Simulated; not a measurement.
Below: the electronic bands of Sn wire along [100], 21 atoms a period, H-terminated.

Method: DFT PBE, plane waves, PAW; relaxation at a fixed period; PAW set soft_1. Settings: stretch 1.03, cutoff 420 eV, 1×1×9 k-mesh, Fermi-Dirac occupations, smearing width 0.05 eV, PAW set soft 1. Values taken over the cell's volume include its vacuum. The program's warnings: k point list ram cut and stress SCF threshold loose.

Electronic bands along the path, in eV, zero at the Fermi level; v1 is the highest filled band, c1 the lowest empty one:

| point | v4 | v3 | v2 | v1 | c1 | c2 | c3 | c4 |
| --- | --- | --- | --- | --- | --- | --- | --- | --- |
| Γ | -1.06 | -0.99 | -0.99 | -0.88 | 0.83 | 1.59 | 1.63 | 1.68 |
| halfway | -1.27 | -1.15 | -0.95 | -0.95 | 1.11 | 1.28 | 1.28 | 1.49 |
| Z | -1.35 | -1.25 | -1.25 | -1.25 | 1.05 | 1.11 | 1.16 | 1.16 |

Question: Describe the result.

The path shows a direct gap of 1.72 eV (valence top at Γ, conduction bottom at Γ). The 314 valence electrons fill 157 bands exactly, which allows a gap.

The run (relaxation of atoms and bands, PBE, Sn21H20, 41 atoms, k-mesh 1×1×9, cutoff 420 eV) took 5.4 min on 8 threads of Intel Xeon 6975P-C (Granite Rapids), shared host.

[Hosts, paths, dates, database ids (printed as entryN), source tags and the programs' standing remarks are cut or masked in the printed files.]
